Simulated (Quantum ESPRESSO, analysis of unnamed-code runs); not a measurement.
# Vibrations at N_P in InP (F-43m) from displaced atoms (Quantum ESPRESSO)

Aim: the highest vibrational modes at N_P in InP (F-43m), charge 0, from forces under small displacements. Model: a cell of 64 host atoms with 1 P taken out and 1 N put in.

Calculated with Quantum ESPRESSO 7.5; Quantum ESPRESSO plane-wave DFT, PBE, GBRV 1.5 PBE potentials; relaxation and finite-displacement force constants of a defect supercell.

**1. The structure**

The cell holds 64 atoms: 32 In, 31 P and 1 N. Its edges and angles: a = 11.874 Å, b = 11.874 Å, c = 11.874 Å, α = 90.0°, β = 90.0°, γ = 90.0°. It derives from InP. Nearest the centre at fractional (0.375, 0.375, 0.375): N8 at 0.01 Å, In12 at 2.56 Å, In57 at 2.57 Å, In34 at 2.57 Å, In19 at 2.57 Å, P15 at 4.19 Å, P23 at 4.19 Å, P21 at 4.20 Å.

The host's cell was relaxed beforehand at this level; the supercell's shortest repeat is 11.9 Å, and it is sampled at the zone centre.

**2. Relaxation**

Harmonic modes want a structure without forces; the start is slightly displaced and has no symmetry.

pw.in

```
&CONTROL
  calculation = 'relax'
  prefix = 'pwscf'
  outdir = './tmp'
  pseudo_dir = './pseudo'
  tprnfor = .true.
  disk_io = 'low'
  nstep = 90
  forc_conv_thr = 0.00047
  etot_conv_thr = 0.0001
/
&SYSTEM
  ibrav = 0
  nat = 64
  ntyp = 3
  ecutwfc = 45
  ecutrho = 360
  nbnd = 296
  occupations = 'smearing'
  smearing = 'fd'
  degauss = 0.00073499
  nosym = .true.
/
&ELECTRONS
  conv_thr = 6d-08
  electron_maxstep = 100
  mixing_beta = 0.5
/
&IONS
  ion_dynamics = 'bfgs'
/
ATOMIC_SPECIES
In   114.8180 in_pbe_v1.4.uspp.F.UPF
P     30.9738 p_pbe_v1.5.uspp.F.UPF
N     14.0070 n_pbe_v1.2.uspp.F.UPF
CELL_PARAMETERS angstrom
  11.8742398762    0.0000000000    0.0000000000
   0.0000000000    0.0000000000  -11.8742398762
   0.0000000000   11.8742398762    0.0000000000
ATOMIC_POSITIONS crystal
In    -0.0010130309    0.0003137400   -0.0016729816
In     0.0005311227    0.2498614146    0.2514350980
In     0.2493018745   -0.0009458447    0.2490086350
In     0.2520651213    0.2515579886    0.0003445721
P      0.1237894823    0.1247437110    0.3770212061
P      0.1228119001    0.3764694321    0.1248942717
P      0.3742050589    0.1259010851    0.1243835321
N      0.3756990491    0.3757445924    0.3749203074
In     0.0005174704    0.0020755308    0.5010483054
In    -0.0003243114    0.2502187364    0.7487610819
In     0.2483711563    0.0000478587    0.7500261369
In     0.2496155488    0.2505004830    0.4986762186
P      0.1236213910    0.1247160420    0.8732880478
P      0.1235986262    0.3740947787    0.6264783634
P      0.3724762805    0.1263917311    0.6253437637
P      0.3750417592    0.3775118616    0.8750551176
In    -0.0002948684    0.4987847636   -0.0003231239
In    -0.0014924494    0.7513882650    0.2509323231
In     0.2495815005    0.4981699065    0.2489382817
In     0.2507177888    0.7491891064    0.0030718587
P      0.1260674276    0.6257662952    0.3760619832
P      0.1249115374    0.8755009383    0.1267058636
P      0.3752384989    0.6242304141    0.1249731897
P      0.3745390331    0.8746938144    0.3748075306
In     0.0001301428    0.4988684121    0.4989073329
In    -0.0016402918    0.7516200933    0.7484827043
In     0.2512215169    0.5012266508    0.7495444655
In     0.2485649337    0.7513325156    0.5005319892
P      0.1233930615    0.6265117276    0.8757756198
P      0.1245926836    0.8755625649    0.6249914586
P      0.3749316664    0.6256529607    0.6266911906
P      0.3734091944    0.8752586685    0.8726797516
In     0.4995550153    0.0005864518    0.0003348731
In     0.4993953653    0.2506565807    0.2490888060
In     0.7502024046   -0.0001268820    0.2495195237
In     0.7524016534    0.2519909778    0.0006052406
P      0.6271898618    0.1261892297    0.3754393675
P      0.6261458194    0.3757771679    0.1250223033
P      0.8741997270    0.1249392142    0.1237450585
P      0.8763501707    0.3744683987    0.3745893816
In     0.5023693888   -0.0003253122    0.4984656820
In     0.4996128970    0.2512958899    0.7486619066
In     0.7499806912    0.0006715249    0.7505480731
In     0.7500687082    0.2496253723    0.5009123220
P      0.6260973378    0.1243835323    0.8755828528
P      0.6273074749    0.3748364470    0.6257872149
P      0.8758968285    0.1254266018    0.6238389274
P      0.8760020273    0.3730440495    0.8757968342
In     0.5000132299    0.4975401622   -0.0018472691
In     0.5013805846    0.7482620062    0.2486625618
In     0.7500409325    0.5005310074    0.2477085749
In     0.7493571330    0.7510005719    0.0020096210
P      0.6246796207    0.6254787331    0.3746503850
P      0.6238453062    0.8736397386    0.1252767591
P      0.8757882328    0.6264524918    0.1238283472
P      0.8751502920    0.8757960497    0.3741074206
In     0.4978781447    0.4988420912    0.5024639366
In     0.4987697225    0.7483041183    0.7511472864
In     0.7469814236    0.5004901028    0.7493065517
In     0.7508189002    0.7502910898    0.4998465602
P      0.6249262630    0.6222714290    0.8773411929
P      0.6243370189    0.8715986625    0.6238299327
P      0.8737623486    0.6249537888    0.6242756563
P      0.8756104554    0.8745061024    0.8762999176
K_POINTS gamma
```

Launch:

```
> OMP_NUM_THREADS=1 mpirun -n 4 pw.x -in pw.in > pw.out
```

What it wrote:

```text
[shortened: banners, details of potentials and solvers, and blank lines are left out]
     gamma-point specific algorithms are used
     one sub-group per band group will be used
     scalapack distributed-memory algorithm (size of sub-group:  2*  2 procs)
     bravais-lattice index     =            0
     lattice parameter (alat)  =      22.4391  a.u.
     unit-cell volume          =   11298.3248 (a.u.)^3
     number of atoms/cell      =           64
     number of atomic types    =            3
     number of electrons       =       576.00
     number of Kohn-Sham states=          296
     kinetic-energy cutoff     =      45.0000  Ry
     charge density cutoff     =     360.0000  Ry
     scf convergence threshold =      6.0E-08
     mixing beta               =       0.5000
     number of iterations used =            8  plain     mixing
     energy convergence thresh.=      1.0E-04
     force convergence thresh. =      4.7E-04
     Exchange-correlation= SLA  PW   PBE  PBE
                           (   1   4   3   4   0   0   0)
     nstep                     =           90
     crystal axes: (cart. coord. in units of alat)
               a(1) = (   1.000000   0.000000   0.000000 )
               a(2) = (   0.000000   0.000000  -1.000000 )
               a(3) = (   0.000000   1.000000   0.000000 )
     PseudoPot. # 1 for In read from file:
     in_pbe_v1.4.uspp.F.UPF
     Pseudo is Ultrasoft + core correction, Zval = 13.0
[...]
PseudoPot. # 2 for P  read from file:
     p_pbe_v1.5.uspp.F.UPF
     Pseudo is Ultrasoft + core correction, Zval =  5.0
[...]
PseudoPot. # 3 for N  read from file:
     n_pbe_v1.2.uspp.F.UPF
     Pseudo is Ultrasoft + core correction, Zval =  5.0
     atomic species   valence    mass     pseudopotential
     In               13.00   114.81800     In( 1.00)
     P                 5.00    30.97380     P ( 1.00)
     N                 5.00    14.00700     N ( 1.00)
     No symmetry found
     site n.     atom                  positions (alat units)
         1        In     tau(   1) = (  -0.0010130  -0.0016730  -0.0003137  )
         2        In     tau(   2) = (   0.0005311   0.2514351  -0.2498614  )
         3        In     tau(   3) = (   0.2493019   0.2490086   0.0009458  )
         4        In     tau(   4) = (   0.2520651   0.0003446  -0.2515580  )
[...]
number of k points=     1  Fermi-Dirac smearing, width (Ry)=  0.0007
                       cart. coord. in units 2pi/alat
        k(    1) = (   0.0000000   0.0000000   0.0000000), wk =   2.0000000
     Dense  grid:   651820 G-vectors     FFT dimensions: ( 135, 135, 135)
     Smooth grid:   230332 G-vectors     FFT dimensions: (  96,  96,  96)
     starting charge     527.9950, renormalised to     576.0000
     Self-consistent Calculation
     iteration #  1     ecut=    45.00 Ry     beta= 0.50
     total energy              =   -4746.02659058 Ry
     estimated scf accuracy    <      78.53094170 Ry
     iteration #  2     ecut=    45.00 Ry     beta= 0.50
     total energy              =   -4771.29294282 Ry
     estimated scf accuracy    <       8.16062780 Ry
     iteration #  3     ecut=    45.00 Ry     beta= 0.50
     total energy              =   -4772.36011122 Ry
     estimated scf accuracy    <       6.29587121 Ry
[...]
estimated scf accuracy    <       0.00119258 Ry
     iteration #  9     ecut=    45.00 Ry     beta= 0.50
     total energy              =   -4773.14007422 Ry
     estimated scf accuracy    <       0.00017911 Ry
     iteration # 10     ecut=    45.00 Ry     beta= 0.50
     total energy              =   -4773.14017585 Ry
     estimated scf accuracy    <       0.00002344 Ry
[... 147 further cycles ...]
     iteration #  8     ecut=    45.00 Ry     beta= 0.50
     End of self-consistent calculation
          k = 0.0000 0.0000 0.0000 ( 28778 PWs)   bands (ev):
    -8.5506  -7.8554  -7.8552  -7.8340  -7.8212  -7.8211  -7.8204  -7.8201
    -7.8200  -7.8169  -7.8167  -7.8166  -7.7948  -7.7946  -7.7945  -7.7927
    -7.7897  -7.7895  -7.7895  -7.7852  -7.7851  -7.7765  -7.7764  -7.7763
    -7.7721  -7.7509  -7.7509  -7.7506  -7.7468  -7.7374  -7.7368  -7.7013
[...]
the Fermi energy is     6.5677 ev
!    total energy              =   -4773.23801121 Ry
     estimated scf accuracy    <          4.5E-10 Ry
     smearing contrib. (-TS)   =      -0.00000490 Ry
     internal energy E=F+TS    =   -4773.23800631 Ry
     The total energy is F=E-TS. E is the sum of the following terms:
     one-electron contribution =   -1863.24114941 Ry
     hartree contribution      =    1314.99609298 Ry
     xc contribution           =   -1398.08794124 Ry
     ewald contribution        =   -2826.90500864 Ry
     convergence has been achieved in   8 iterations
     Forces acting on atoms (cartesian axes, Ry/au):
     atom    1 type  1   force =     0.00005774    0.00026618   -0.00025774
     atom    2 type  1   force =    -0.00033780    0.00000570   -0.00024203
     atom    3 type  1   force =    -0.00011916   -0.00029896    0.00050625
     atom    4 type  1   force =     0.00022518   -0.00007524    0.00020050
[...]
Total force =     0.002711     Total SCF correction =     0.000077
     Energy error            =      2.2E-05 Ry
     Gradient error          =      5.7E-04 Ry/Bohr
     number of scf cycles    =  16
     number of bfgs steps    =  15
     energy             old  =   -4773.2379891115 Ry
     energy             new  =   -4773.2380112062 Ry
     CASE: energy            _new < energy            _old
     new trust radius        =       0.0027646711 bohr
     new conv_thr            =       0.0000000006 Ry
ATOMIC_POSITIONS (crystal)
In               0.0000882389        0.0000522602       -0.0001857777
In               0.0008118964        0.2499369840        0.2499806834
In               0.2501704312        0.0010924688        0.2501459604
In               0.2499192608        0.2504717291        0.0006982699
[...]
Self-consistent Calculation
     iteration #  1     ecut=    45.00 Ry     beta= 0.50
     total energy              =   -4773.23801245 Ry
     estimated scf accuracy    <       0.00002896 Ry
     iteration #  2     ecut=    45.00 Ry     beta= 0.50
     total energy              =   -4773.23801716 Ry
     estimated scf accuracy    <       0.00005613 Ry
     iteration #  3     ecut=    45.00 Ry     beta= 0.50
     total energy              =   -4773.23802578 Ry
     estimated scf accuracy    <       0.00000131 Ry
[...]
estimated scf accuracy    <       0.00000001 Ry
     iteration #  7     ecut=    45.00 Ry     beta= 0.50
     total energy              =   -4773.23802632 Ry
     estimated scf accuracy    <          2.4E-09 Ry
     iteration #  8     ecut=    45.00 Ry     beta= 0.50
     total energy              =   -4773.23802632 Ry
     estimated scf accuracy    <          6.5E-10 Ry
     iteration #  9     ecut=    45.00 Ry     beta= 0.50
     End of self-consistent calculation
          k = 0.0000 0.0000 0.0000 ( 28778 PWs)   bands (ev):
    -8.5505  -7.8551  -7.8550  -7.8337  -7.8213  -7.8211  -7.8200  -7.8198
    -7.8194  -7.8167  -7.8166  -7.8165  -7.7946  -7.7945  -7.7944  -7.7920
    -7.7900  -7.7899  -7.7897  -7.7855  -7.7854  -7.7765  -7.7765  -7.7763
    -7.7722  -7.7508  -7.7507  -7.7505  -7.7471  -7.7377  -7.7373  -7.7010
[...]
the Fermi energy is     6.5677 ev
!    total energy              =   -4773.23802632 Ry
     estimated scf accuracy    <          1.5E-10 Ry
     smearing contrib. (-TS)   =      -0.00000487 Ry
     internal energy E=F+TS    =   -4773.23802145 Ry
     The total energy is F=E-TS. E is the sum of the following terms:
     one-electron contribution =   -1863.26145356 Ry
     hartree contribution      =    1315.00647283 Ry
     xc contribution           =   -1398.08809514 Ry
     ewald contribution        =   -2826.89494559 Ry
     convergence has been achieved in   9 iterations
     Forces acting on atoms (cartesian axes, Ry/au):
     atom    1 type  1   force =     0.00002892    0.00020730   -0.00007536
     atom    2 type  1   force =    -0.00015729   -0.00005097   -0.00015727
     atom    3 type  1   force =    -0.00021875   -0.00016690    0.00027691
     atom    4 type  1   force =     0.00000618   -0.00002223    0.00014846
[...]
Total force =     0.001949     Total SCF correction =     0.000045
     Energy error            =      1.5E-05 Ry
     Gradient error          =      4.1E-04 Ry/Bohr
     bfgs converged in  17 scf cycles and  16 bfgs steps
     (criteria: energy <  1.0E-04 Ry, force <  4.7E-04 Ry/Bohr)
     End of BFGS Geometry Optimization
     Final energy             =   -4773.2380263215 Ry
Begin final coordinates
ATOMIC_POSITIONS (crystal)
In               0.0000882389        0.0000522602       -0.0001857777
In               0.0008118964        0.2499369840        0.2499806834
In               0.2501704312        0.0010924688        0.2501459604
In               0.2499192608        0.2504717291        0.0006982699
[...]
End final coordinates
   JOB DONE.
```

It took 30 min on 4 MPI ranks of Arm Neoverse V2, shared host; peak memory 3.8 GiB; 2 h of CPU time.

The steps of the relaxation:

| step | energy less that of the first step (eV) |
| --- | --- |
| 0 | 0.0000 |
| 1 | -0.2932 |
| 2 | -0.5567 |
| 3 | -0.8620 |
| 4 | -1.1396 |
| 5 | -1.2170 |
| 6 | -1.2461 |
| 7 | -1.2728 |
| 8 | -1.3015 |
| 9 | -1.3222 |
| 10 | -1.3250 |
| 11 | -1.3276 |
| 12 | -1.3297 |
| 13 | -1.3303 |
| 14 | -1.3307 |
| 15 | -1.3310 |
| 16 | -1.3312 |

The atoms that moved most (Å):

| atom | dx | dy | dz | length |
| --- | --- | --- | --- | --- |
| In34 | -0.162 | 0.181 | -0.163 | 0.292 |
| In19 | 0.172 | 0.182 | 0.147 | 0.291 |
| In57 | -0.146 | -0.197 | 0.155 | 0.290 |
| In12 | 0.174 | -0.153 | -0.165 | 0.284 |
| P46 | -0.086 | -0.066 | -0.007 | 0.109 |
| P14 | 0.073 | -0.074 | -0.008 | 0.104 |
| P6 | 0.079 | 0.057 | 0.011 | 0.098 |
| P31 | 0.003 | -0.076 | 0.061 | 0.098 |

First to last step the energy falls by 1.331 eV; the largest move, 0.29 Å, is that of In34 and 2 other atoms alike.

**3. Displaced atoms**

Forces at +u and −u give one row of force constants by a central difference; the threshold is tighter, since small differences of forces are read.

5 atoms, the light atom and those nearest to it (N8, In12, In19, In34 and In57) are moved by ±0.015 Å along x, y and z, one at a time: 30 runs. The first:

pw.in

```
&CONTROL
  calculation = 'scf'
  prefix = 'pwscf'
  outdir = './tmp'
  pseudo_dir = './pseudo'
  tprnfor = .true.
  disk_io = 'low'
/
&SYSTEM
  ibrav = 0
  nat = 64
  ntyp = 3
  ecutwfc = 45
  ecutrho = 360
  nbnd = 296
  occupations = 'smearing'
  smearing = 'fd'
  degauss = 0.00073499
  nosym = .true.
/
&ELECTRONS
  conv_thr = 1d-09
  electron_maxstep = 100
  mixing_beta = 0.5
  startingpot = 'file'
  startingwfc = 'file'
/
ATOMIC_SPECIES
In   114.8180 in_pbe_v1.4.uspp.F.UPF
P     30.9738 p_pbe_v1.5.uspp.F.UPF
N     14.0070 n_pbe_v1.2.uspp.F.UPF
CELL_PARAMETERS angstrom
  11.8742398762    0.0000000000    0.0000000000
   0.0000000000    0.0000000000  -11.8742398762
   0.0000000000   11.8742398762    0.0000000000
ATOMIC_POSITIONS crystal
In     0.0000882389    0.0000522602   -0.0001857777
In     0.0008118964    0.2499369840    0.2499806834
[... 4 atom lines left out ...]
P      0.3751992674    0.1301207405    0.1297030293
N      0.3761493057    0.3751030650    0.3750248306
[... 3 atom lines left out ...]
In     0.2642366708    0.2643906274    0.4858052322
[... 6 atom lines left out ...]
In     0.2640648163    0.4857816568    0.2642882337
[... 14 atom lines left out ...]
In     0.4857602597    0.2643509109    0.2643259614
[... 22 atom lines left out ...]
In     0.4855511807    0.4858200088    0.4858605763
[... 6 atom lines left out ...]
P      0.8746130906    0.8751311101    0.8749720364
K_POINTS gamma
```

What it wrote:

```text
[shortened: banners, details of potentials and solvers, and blank lines are left out]
[banner, memory and clock lines left out]
     gamma-point specific algorithms are used
     one sub-group per band group will be used
     bravais-lattice index     =            0
     lattice parameter (alat)  =      22.4391  a.u.
     unit-cell volume          =   11298.3248 (a.u.)^3
     number of atoms/cell      =           64
     number of atomic types    =            3
     number of electrons       =       576.00
     number of Kohn-Sham states=          296
     kinetic-energy cutoff     =      45.0000  Ry
     charge density cutoff     =     360.0000  Ry
     scf convergence threshold =      1.0E-09
     mixing beta               =       0.5000
     number of iterations used =            8  plain     mixing
     Exchange-correlation= SLA  PW   PBE  PBE
                           (   1   4   3   4   0   0   0)
     crystal axes: (cart. coord. in units of alat)
[...]
The initial density is read from file :
     ./tmp/pwscf.save/charge-density
     Self-consistent Calculation
     iteration #  1     ecut=    45.00 Ry     beta= 0.50
     total energy              =   -4773.23439550 Ry
     estimated scf accuracy    <       0.01488950 Ry
     iteration #  2     ecut=    45.00 Ry     beta= 0.50
[...]
total energy              =   -4773.23796141 Ry
     estimated scf accuracy    <          4.6E-09 Ry
     iteration # 11     ecut=    45.00 Ry     beta= 0.50
[...]
k = 0.0000 0.0000 0.0000 ( 28778 PWs)   bands (ev):
    -8.5508  -7.8554  -7.8552  -7.8337  -7.8225  -7.8223  -7.8214  -7.8203
[...]
the Fermi energy is     6.5677 ev
!    total energy              =   -4773.23796141 Ry
     estimated scf accuracy    <          9.3E-10 Ry
[...]
convergence has been achieved in  11 iterations
     Forces acting on atoms (cartesian axes, Ry/au):
     atom    1 type  1   force =    -0.00000186    0.00021212   -0.00008270
[...]
Total force =     0.005531     Total SCF correction =     0.000119
```

Elapsed: 1.7 min, on 4 MPI ranks; peak memory 3.9 GiB.

Force on N8 when it is itself moved (eV/Å):

| move | Fx | Fy | Fz |
| --- | --- | --- | --- |
| −x | 0.1218 | -0.0003 | 0.0005 |
| +x | -0.1191 | -0.0004 | 0.0007 |
| −y | 0.0014 | 0.1201 | 0.0007 |
| +y | 0.0013 | -0.1209 | 0.0004 |
| −z | 0.0012 | -0.0002 | 0.1211 |
| +z | 0.0015 | -0.0005 | -0.1199 |

The 30 runs took 64 min together.

**4. The modes**

The force constants among the moved atoms are symmetrised, corrected on the diagonal by the sum over all atoms, weighted by the masses and diagonalised.

Frequencies (cm⁻¹): 99, 99, 99, 125, 125, 125, 136, 136, 136, 138, 138, 164, 401, 401, 401.

The highest, neighbours within 1.3 cm⁻¹ together:

| mode (cm⁻¹) | modes | mostly on | share |
| --- | --- | --- | --- |
| 401 | 3 | N8 | 0.97 |
| 164 | 1 | 4 In atoms | 1.00 |
| 138 | 2 | 4 In atoms | 1.00 |
| 136 | 3 | 4 In atoms | 1.00 |
| 125 | 3 | 4 In atoms | 1.00 |

With one mass changed (modes that lie mostly on that atom and can be followed):

| atom | new mass (u) | mode (cm⁻¹) | with the new mass (cm⁻¹) | old over new |
| --- | --- | --- | --- | --- |
| N8 | 15.000 | 401 | 388 | 1.034 |
| N8 | 15.000 | 401 | 388 | 1.034 |
| N8 | 15.000 | 401 | 388 | 1.034 |

**5. What came out**

- atoms displaced: 5
- highest modes: 401 (3 modes), 164, 138 (2 modes), 136 (3 modes) cm⁻¹
- highest mode lies on: N8, share 0.97

**Reading.** The highest mode lies at 401 cm⁻¹, with a share of 0.97 on N8. In the relaxed cell the nearest neighbours of N8 are In12 at 2.28 Å, In57 at 2.28 Å and In19 at 2.28 Å. A mass of 15.00 u on N8 moves the 401 cm⁻¹ mode to 388 cm⁻¹, a ratio of 1.034 against 1.035 for the atom alone on a fixed wall. The host's spectrum isn't part of this session; modes inside it are discrete here only because the other atoms are held. The runs told in this session's steps took 1.6 h of wall time together, on 4 MPI ranks. Limits: harmonic modes at zero temperature, one cell at the zone centre, and PBE's own bond lengths, which move frequencies by a few per cent; hydrogen in a bridge or a short hydrogen bond is strongly anharmonic, and modes on the outer displaced atoms depend on the cut.

[Logs are printed without paths, hosts, clocks, repeated set-up lines and the standing remarks that a program may print on its own settings, such as how far it seeks lower states.]

[Hosts, paths, dates, database ids (printed as entryN), source tags and the programs' standing remarks are cut or masked in the printed files.]
